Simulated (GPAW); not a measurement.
## STM contrast on 1T-TaSe2 monolayer

Aim: Tersoff-Hamann images of 1T-TaSe2 monolayer at several biases.

Main program and level: GPAW 26.7.0; GPAW, PAW setups; layer in a repeated cell with vacuum, relaxation of atoms and in-plane cell, in the first sound run; inputs show where later runs differ.

Report form: the programs' logs are mostly left out.

### Step 1. Set-up

The cell holds 3 atoms: 2 Se and 1 Ta. Its edges and angles: a = 3.470 Å, b = 3.470 Å, c = 19.768 Å, α = 90.0°, β = 90.0°, γ = 120.0°. Vacuum lies along c.

### Step 2. Relaxation

Forces are removed first; all later runs use this geometry.

File run.py:

```python
import json
import numpy as np
from ase import Atoms
from ase.filters import FrechetCellFilter
from ase.optimize import BFGS
from gpaw import GPAW, PW

slab = Atoms(
    ['Se', 'Ta', 'Se'],
    positions=[
        [1.73500, 1.00170, 8.00000],
        [0.00000, 0.00000, 9.88384],
        [-0.00000, 2.00341, 11.76769]],
    cell=[[3.47, 0.0, 0.0], [-1.735, 3.00511, 0.0], [0.0, 0.0, 19.7677]],
    pbc=[True, True, True])

slab.calc = GPAW(mode=PW(600), xc='PBE', kpts={'size': (9, 9, 1), 'gamma': True},
                 occupations={'name': 'fermi-dirac', 'width': 0.05}, nbands='160%',
                 convergence={'density': 1e-05}, maxiter=200,
                 symmetry={'tolerance': 1e-3}, txt='slab.txt')
result = {}
# The in-plane cell is free; stress needs a cell that repeats along all three vectors
path = []
opt = BFGS(FrechetCellFilter(slab, mask=[1, 1, 0, 0, 0, 1]), maxstep=0.2)
opt.attach(lambda: path.append((slab.get_potential_energy(), slab.positions.tolist(), slab.get_forces().tolist())))
result['relaxed'] = bool(opt.run(fmax=0.02, steps=45))
result['path'] = path
result['cell'] = slab.cell.tolist()
print('in-plane lattice', slab.cell.cellpar().round(4)[[0, 1, 5]])
energy = slab.get_potential_energy()
fermi = slab.calc.get_fermi_level()
v = slab.calc.get_electrostatic_potential().mean((0, 1)) - fermi
n = slab.calc.get_pseudo_density().mean((0, 1))
L = slab.cell[2, 2]
z = np.arange(len(v)) * L / len(v)
low, high = slab.positions[:, 2].min(), slab.positions[:, 2].max()
below, above = np.interp([low - 5.8, high + 5.8], z, v)
slopes = [np.interp(x, z, np.gradient(v, z)) for x in (low - 5.8, high + 5.8)]
eps = np.array([[slab.calc.get_eigenvalues(k, s) for k in range(len(slab.calc.get_ibz_k_points()))]
                for s in range(slab.calc.get_number_of_spins())]) - fermi
top, bottom = eps[eps < 0].max(), eps[eps > 0].min()
dipole = slab.get_dipole_moment()[2]
print(f'energy {energy:.4f} eV, Fermi level {fermi:.4f} eV, dipole {dipole:.5f} e A')
print(f'potential 5.8 A off the faces, from the Fermi level: lower {below:.4f} eV, upper {above:.4f} eV')
print(f'slope of the potential there: lower {slopes[0]:.5f}, upper {slopes[1]:.5f} eV/A')
print(f'nearest levels on the mesh: {top:.4f} and {bottom:.4f} eV')
print('magnetic moment', round(slab.get_magnetic_moment(), 3))
result.update(energy=energy, fermi=fermi, dipole=dipole, below=below, above=above, slopes=slopes, edges=[top, bottom],
              z=z.tolist(), v=v.tolist(), n=n.tolist(), positions=slab.positions.tolist(),
              forces=slab.get_forces(apply_constraint=False).tolist(), moments=slab.get_magnetic_moments().tolist())
json.dump(result, open('result.json', 'w'))
```

Command:

```console
> OMP_NUM_THREADS=1 OPENBLAS_NUM_THREADS=1 python run.py
```

Run time: 2.3 min. Hardware: 1 thread of Intel Xeon Platinum 8488C (Sapphire Rapids), shared host; peak memory 0.31 GiB.

This step gave:

| Item | Value |
| --- | --- |
| dipole along the normal | -1.43e-5 e·Å |
| levels nearest the Fermi level on the mesh | -0.09129, 0.02603 eV from the Fermi level |

The electrostatic potential energy of an electron (without an applied field's), less the Fermi level, planar mean by z:

```csv
z (Å),"electrostatic potential energy of an electron (without an applied field's), less the Fermi level, planar mean (eV)"
0.0,4.73
0.5,4.73
1.0,4.73
1.5,4.73
2.0,4.73
2.5,4.73
3.0,4.73
3.5,4.73
4.0,4.73
4.5,4.73
5.0,4.73
5.5,4.72
6.0,4.67
6.5,4.48
7.0,3.56
7.5,-0.463
8.0,-13.5
8.5,-13.4
9.0,-5.56
9.5,-13.3
10.0,-18.5
10.5,-8.22
11.0,-7.23
11.5,-17.8
12.0,-6.16
12.5,2.10
13.0,4.16
13.5,4.61
14.0,4.70
14.5,4.73
15.0,4.73
15.5,4.73
16.0,4.73
16.5,4.73
17.0,4.73
17.5,4.73
18.0,4.73
18.5,4.73
19.0,4.73
19.5,4.73
```

The pseudo valence density, planar mean oscillates, so the rows of the table below give means over windows of 1 Å about each position, cut where the curve ends. Its maxima inside the range that stand out by 2 % of the span (Å: e/Å³): 7.8: 0.337, 8.6: 0.428, 9.9: 1.10, 11.1: 0.428, 12.0: 0.337. Its minima: 8.3: 0.223, 9.0: 0.399, 10.8: 0.399, 11.5: 0.223.

Pseudo valence density, planar mean against z; means over each step:

z (Å), pseudo valence density, planar mean (e/Å³) and a bar:
```
        4       0.00 
        5       0.00 
        6       0.00 
        7       0.08 ###
        8       0.28 ##########
        9       0.45 ################
       10       0.84 ##############################
       11       0.39 ##############
       12       0.26 #########
       13       0.04 ##
       14       0.00 
       15       0.00
```

The relaxation lowered the energy of the cell by 0.532 eV (energies extrapolated to zero smearing; the optimiser's log prints free energies). The largest force left on a free atom is 0.017 eV/Å.

### Step 3. The slab's potential

The work function is the vacuum plateau of the electrostatic potential less the Fermi level; a dipole layer lets the two faces have plateaus of their own.

This step: GPAW, PAW setups; slab in vacuum (GPAW 26.7.0).

The cell differs from the one that the last finished run ended in (c 19.768 → 19.305 Å).

File run.py:

```python
import json
import numpy as np
from ase import Atoms
from ase.dft.stm import STM
from gpaw import GPAW, PW

slab = Atoms(
    ['Se', 'Ta', 'Se'],
    positions=[
        [1.75202, 1.01153, 8.00000],
        [-0.00000, -0.00000, 9.65242],
        [-0.00000, 2.02306, 11.30485]],
    cell=[[3.50404, -0.0, 0.0], [-1.75202, 3.03459, 0.0], [0.0, 0.0, 19.3049]],
    pbc=[True, True, False])

slab.calc = GPAW(mode=PW(400), xc='PBE', kpts={'size': (9, 9, 1), 'gamma': True},
                 occupations={'name': 'fermi-dirac', 'width': 0.05}, nbands='160%',
                 convergence={'density': 1e-05}, maxiter=200,
                 poissonsolver={'dipolelayer': 'xy'},
                 symmetry={'tolerance': 1e-3}, txt='slab.txt')
result = {}
energy = slab.get_potential_energy()
fermi = slab.calc.get_fermi_level()
v = slab.calc.get_electrostatic_potential().mean((0, 1)) - fermi
n = slab.calc.get_pseudo_density().mean((0, 1))
L = slab.cell[2, 2]
z = np.arange(len(v)) * L / len(v)
low, high = slab.positions[:, 2].min(), slab.positions[:, 2].max()
below, above = np.interp([low - 5.8, high + 5.8], z, v)
slopes = [np.interp(x, z, np.gradient(v, z)) for x in (low - 5.8, high + 5.8)]
eps = np.array([[slab.calc.get_eigenvalues(k, s) for k in range(len(slab.calc.get_ibz_k_points()))]
                for s in range(slab.calc.get_number_of_spins())]) - fermi
top, bottom = eps[eps < 0].max(), eps[eps > 0].min()
dipole = slab.get_dipole_moment()[2]
print(f'energy {energy:.4f} eV, Fermi level {fermi:.4f} eV, dipole {dipole:.5f} e A')
print(f'potential 5.8 A off the faces, from the Fermi level: lower {below:.4f} eV, upper {above:.4f} eV')
print(f'slope of the potential there: lower {slopes[0]:.5f}, upper {slopes[1]:.5f} eV/A')
print(f'nearest levels on the mesh: {top:.4f} and {bottom:.4f} eV')
print('magnetic moment', round(slab.get_magnetic_moment(), 3))
result.update(energy=energy, fermi=fermi, dipole=dipole, below=below, above=above, slopes=slopes, edges=[top, bottom],
              z=z.tolist(), v=v.tolist(), n=n.tolist(), positions=slab.positions.tolist(),
              forces=slab.get_forces(apply_constraint=False).tolist(), moments=slab.get_magnetic_moments().tolist())

# Images need the states of the whole zone, up to time reversal
slab.calc = slab.calc.fixed_density(symmetry={'point_group': False}, txt='states.txt', nbands='280%',
                                    convergence={'bands': 'CBM+2.3'})
stm = STM(slab)
result['stm'] = []
for bias in [-1.5, 2.0]:
    height = high + 4.0
    current = stm.get_averaged_current(bias, height)
    x, y, h = stm.scan(bias, current)
    i, f = divmod(height / L * stm.ldos.shape[2], 1)
    I = abs((1 - f) * stm.ldos[:, :, int(i)] + f * stm.ldos[:, :, int(i) + 1])
    print(f'bias {bias} V: mean current at 4.0 A {current:.4e}, corrugation {np.ptp(h):.4f} A')
    result['stm'].append(dict(bias=bias, current=current, h=(h - high).tolist(), I=I.tolist()))
json.dump(result, open('result.json', 'w'))
```

Wall time 65 s (1 thread); peak memory 0.34 GiB.

This step gave:

```yaml
dipole_along_the_normal: -4.56e-4 e·Å
levels_nearest_the_fermi_level_on_the_mesh: -0.09163, 0.02605 eV from the Fermi level
upper_work_function: 4.738 eV
lower_work_function: 4.728 eV
corrugation_minus_1p5: 0.3502 Å
corrugation_2: 0.1006 Å
```

Electrostatic potential energy of an electron (without an applied field's), less the Fermi level, planar mean against z:

```csv
z (Å),"electrostatic potential energy of an electron (without an applied field's), less the Fermi level, planar mean (eV)"
0.0,4.73
0.5,4.73
1.0,4.73
1.5,4.73
2.0,4.73
2.5,4.73
3.0,4.73
3.5,4.73
4.0,4.73
4.5,4.73
5.0,4.72
5.5,4.70
6.0,4.61
6.5,4.21
7.0,2.36
7.5,-5.19
8.0,-17.8
8.5,-7.86
9.0,-7.64
9.5,-18.0
10.0,-14.2
10.5,-5.68
11.0,-12.4
11.5,-14.6
12.0,-1.05
12.5,3.42
13.0,4.45
13.5,4.67
14.0,4.72
14.5,4.73
15.0,4.74
15.5,4.74
16.0,4.74
16.5,4.74
17.0,4.74
17.5,4.74
18.0,4.74
18.5,4.74
19.0,4.74
```

The pseudo valence density, planar mean oscillates, so the rows of the table below give means over windows of 1 Å about each position, cut where the curve ends. Its maxima inside the range that stand out by 2 % of the span (Å: e/Å³): 7.5: 0.329, 9.7: 1.10, 11.8: 0.329. Its minima: 7.9: 0.208, 11.4: 0.208.

Table of pseudo valence density, planar mean by z; means over each step:

```csv
z (Å),"pseudo valence density, planar mean (e/Å³)"
4,2.1e-5
5,4.3e-4
6,0.00892
7,0.139
8,0.314
9,0.558
10,0.742
11,0.345
12,0.220
13,0.0223
14,0.00103
15,5.4e-5
```

Tip height over the top atom over a1 and a2. Sample bias -1.5 V, constant current at the mean current 4.0 Å over the top atom.

Values in Å, 12 rows by 16 columns, each cell a mean:
```
3.81 3.85 3.90 3.95 4.00 4.04 4.06 4.07 4.07 4.05 4.03 3.98 3.93 3.88 3.83 3.80
3.86 3.91 3.96 4.01 4.05 4.08 4.09 4.10 4.09 4.06 4.03 3.99 3.93 3.88 3.85 3.84
3.93 3.98 4.03 4.07 4.09 4.11 4.12 4.11 4.09 4.07 4.03 3.98 3.94 3.90 3.89 3.90
3.99 4.03 4.07 4.10 4.12 4.13 4.13 4.11 4.09 4.06 4.03 3.98 3.95 3.93 3.93 3.95
4.03 4.06 4.09 4.11 4.12 4.12 4.12 4.10 4.07 4.04 4.01 3.98 3.96 3.96 3.97 4.00
4.04 4.07 4.09 4.10 4.10 4.10 4.09 4.07 4.05 4.02 4.00 3.98 3.97 3.98 3.99 4.02
4.04 4.05 4.06 4.06 4.06 4.06 4.05 4.03 4.02 4.00 3.99 3.99 3.99 3.99 4.01 4.02
4.01 4.01 4.02 4.02 4.02 4.01 4.01 4.00 3.99 3.99 3.99 3.98 3.99 3.99 3.99 4.00
3.94 3.94 3.94 3.94 3.95 3.95 3.96 3.97 3.98 3.98 3.99 3.98 3.98 3.97 3.96 3.95
3.88 3.88 3.88 3.89 3.91 3.93 3.95 3.96 3.98 3.99 3.99 3.98 3.96 3.94 3.92 3.90
3.82 3.81 3.83 3.86 3.90 3.94 3.97 3.99 4.01 4.01 4.00 3.98 3.95 3.91 3.88 3.84
3.78 3.80 3.84 3.88 3.93 3.98 4.01 4.03 4.04 4.03 4.01 3.98 3.94 3.89 3.84 3.80
```
Columns: a1 from 0 to 0.944; rows upwards: a2 from 0 to 0.944.

Local density of states summed over the bias window over a1 and a2. Sample bias -1.5 V, constant height 4.0 Å over the top atom.

Ten even steps from '0' (0.93 × 1e-6 arbitrary) to '9' (2.22 × 1e-6 arbitrary):
```
001234566665432100
012345677765432100
123467888876432100
234678999876432111
345789999875432222
456899999865433233
567899998765433334
567899987655433345
667888876654433445
566777665544444445
555665555444444445
444444444444444444
333333333344443333
222222333344433332
111112233444433221
000012334444433210
000012345555432100
000123455655432100
```
Columns: a1 from 0 to 0.944; rows upwards: a2 from 0 to 0.944.

Tip height over the top atom over a1 and a2. Sample bias 2 V, constant current at the mean current 4.0 Å over the top atom.

Values in Å, 12 rows by 16 columns, each cell a mean:
```
3.960 3.967 3.978 3.991 4.004 4.014 4.021 4.025 4.025 4.019 4.011 4.000 3.986 3.974 3.964 3.958
3.970 3.980 3.994 4.009 4.023 4.032 4.037 4.039 4.035 4.028 4.016 4.001 3.986 3.975 3.966 3.963
3.985 4.000 4.016 4.030 4.041 4.048 4.051 4.049 4.041 4.031 4.016 4.000 3.986 3.975 3.971 3.974
3.997 4.012 4.028 4.040 4.050 4.054 4.054 4.049 4.038 4.025 4.009 3.995 3.984 3.978 3.978 3.984
4.008 4.022 4.035 4.045 4.051 4.052 4.048 4.040 4.027 4.012 3.999 3.990 3.985 3.985 3.988 3.995
4.012 4.024 4.034 4.041 4.044 4.042 4.036 4.027 4.013 4.001 3.992 3.986 3.984 3.985 3.990 3.998
4.009 4.018 4.025 4.029 4.029 4.023 4.015 4.006 3.996 3.988 3.982 3.980 3.980 3.984 3.990 3.999
4.001 4.008 4.011 4.012 4.010 4.005 3.999 3.994 3.987 3.982 3.979 3.979 3.980 3.984 3.990 3.995
3.987 3.989 3.989 3.989 3.988 3.986 3.986 3.986 3.983 3.980 3.979 3.980 3.982 3.985 3.985 3.985
3.975 3.974 3.975 3.975 3.976 3.978 3.983 3.985 3.985 3.984 3.984 3.985 3.985 3.981 3.977 3.975
3.961 3.961 3.963 3.967 3.973 3.981 3.988 3.993 3.995 3.995 3.993 3.990 3.983 3.976 3.969 3.964
3.956 3.958 3.964 3.973 3.983 3.992 4.000 4.005 4.007 4.005 4.001 3.993 3.984 3.975 3.966 3.958
```
Columns: a1 from 0 to 0.944; rows upwards: a2 from 0 to 0.944.

Local density of states summed over the bias window over a1 and a2. Sample bias 2 V, constant height 4.0 Å over the top atom.

Values in units of 1e-5 arbitrary, 12 rows by 16 columns, each cell a mean:
```
2.2 2.3 2.3 2.4 2.4 2.5 2.5 2.5 2.5 2.5 2.5 2.4 2.4 2.3 2.3 2.2
2.3 2.3 2.4 2.5 2.5 2.6 2.6 2.6 2.6 2.6 2.5 2.4 2.4 2.3 2.3 2.3
2.3 2.4 2.5 2.6 2.6 2.7 2.7 2.7 2.6 2.6 2.5 2.4 2.3 2.3 2.3 2.3
2.4 2.5 2.6 2.6 2.7 2.7 2.7 2.7 2.6 2.5 2.5 2.4 2.3 2.3 2.3 2.3
2.5 2.5 2.6 2.6 2.7 2.7 2.7 2.6 2.5 2.5 2.4 2.4 2.3 2.3 2.4 2.4
2.5 2.5 2.6 2.6 2.6 2.6 2.6 2.5 2.5 2.4 2.4 2.4 2.3 2.3 2.4 2.4
2.5 2.5 2.5 2.6 2.6 2.5 2.5 2.4 2.4 2.4 2.3 2.3 2.3 2.3 2.4 2.4
2.4 2.5 2.5 2.5 2.5 2.4 2.4 2.4 2.4 2.3 2.3 2.3 2.3 2.3 2.4 2.4
2.4 2.4 2.4 2.4 2.4 2.3 2.3 2.3 2.3 2.3 2.3 2.3 2.3 2.3 2.3 2.3
2.3 2.3 2.3 2.3 2.3 2.3 2.3 2.3 2.3 2.3 2.3 2.3 2.3 2.3 2.3 2.3
2.2 2.2 2.3 2.3 2.3 2.3 2.4 2.4 2.4 2.4 2.4 2.4 2.3 2.3 2.3 2.3
2.2 2.2 2.3 2.3 2.3 2.4 2.4 2.4 2.4 2.4 2.4 2.4 2.3 2.3 2.3 2.2
```
Columns: a1 from 0 to 0.944; rows upwards: a2 from 0 to 0.944.

The potential is flat to 1.4e-5 eV/Å where it is read, so the vacuum is wide enough.

### Step 4. A changed run

One more run, with changed settings.

Edit run.py of step 3 so:

```diff
@@ -3,3 +3,2 @@
 from ase import Atoms
-from ase.dft.stm import STM
 from gpaw import GPAW, PW
@@ -15,5 +14,5 @@
 
-slab.calc = GPAW(mode=PW(400), xc='PBE', kpts={'size': (9, 9, 1), 'gamma': True},
+slab.calc = GPAW(mode=PW(400), xc='PBE', kpts={'size': (1, 1, 1), 'gamma': True},
                  occupations={'name': 'fermi-dirac', 'width': 0.05}, nbands='160%',
-                 convergence={'density': 1e-05}, maxiter=200,
+                 convergence={'density': 1e-05}, maxiter=75,
                  poissonsolver={'dipolelayer': 'xy'},
@@ -42,16 +41,2 @@
               forces=slab.get_forces(apply_constraint=False).tolist(), moments=slab.get_magnetic_moments().tolist())
-
-# Images need the states of the whole zone, up to time reversal
-slab.calc = slab.calc.fixed_density(symmetry={'point_group': False}, txt='states.txt', nbands='280%',
-                                    convergence={'bands': 'CBM+2.3'})
-stm = STM(slab)
-result['stm'] = []
-for bias in [-1.5, 2.0]:
-    height = high + 4.0
-    current = stm.get_averaged_current(bias, height)
-    x, y, h = stm.scan(bias, current)
-    i, f = divmod(height / L * stm.ldos.shape[2], 1)
-    I = abs((1 - f) * stm.ldos[:, :, int(i)] + f * stm.ldos[:, :, int(i) + 1])
-    print(f'bias {bias} V: mean current at 4.0 A {current:.4e}, corrugation {np.ptp(h):.4f} A')
-    result['stm'].append(dict(bias=bias, current=current, h=(h - high).tolist(), I=I.tolist()))
 json.dump(result, open('result.json', 'w'))
```

Elapsed: 5 s, on 1 thread; peak memory 0.16 GiB.

The run finished. A setting was moved off its sound value on purpose, so it serves as a test and not as the result.

The fault put into the input: one k-point (kpts = [1, 1]).

The two runs compared:

```csv
quantity,this run,sound run,difference
upper work function (eV),5.8237,4.7376,1.09
lower work function (eV),5.8138,4.7276,1.09
```

The two runs differ clearly in the lower work function: 5.81 eV against 4.73 eV.

### Step 5. Results

```json
{"work function, upper and lower face": "4.738 and 4.728 eV", "dipole along the normal": "-4.6e-4 e Å", "corrugation at -1.5 V": "0.350 Å", "corrugation at 2 V": "0.101 Å"}
```

**Reading.** The corrugation at constant current is largest at -1.5 V, where the tip height varies by 0.35 Å over the cell. Negative sample bias images filled states, positive bias empty ones. The images are of Tersoff-Hamann type: an s-wave tip, no tip-sample forces, heights closer than in a microscope. The small printed dipole stands for a step of 7.8 meV from the lower to the upper face, and the probes find 9.9 meV; values this small are near the numerical noise of both. The cell holds an odd number of electrons, so without spin polarisation it must come out metallic and without a moment, whatever its true state. The layer's cell and atoms come from the relaxation; spin-orbit coupling and temperature are left out.

[Logs are printed without paths, hosts, clocks, repeated set-up lines and the standing remarks that a program may print on its own settings, such as how far it seeks lower states.]

[Hosts, paths, dates, database ids (printed as entryN), source tags and the programs' standing remarks are cut or masked in the printed files.]
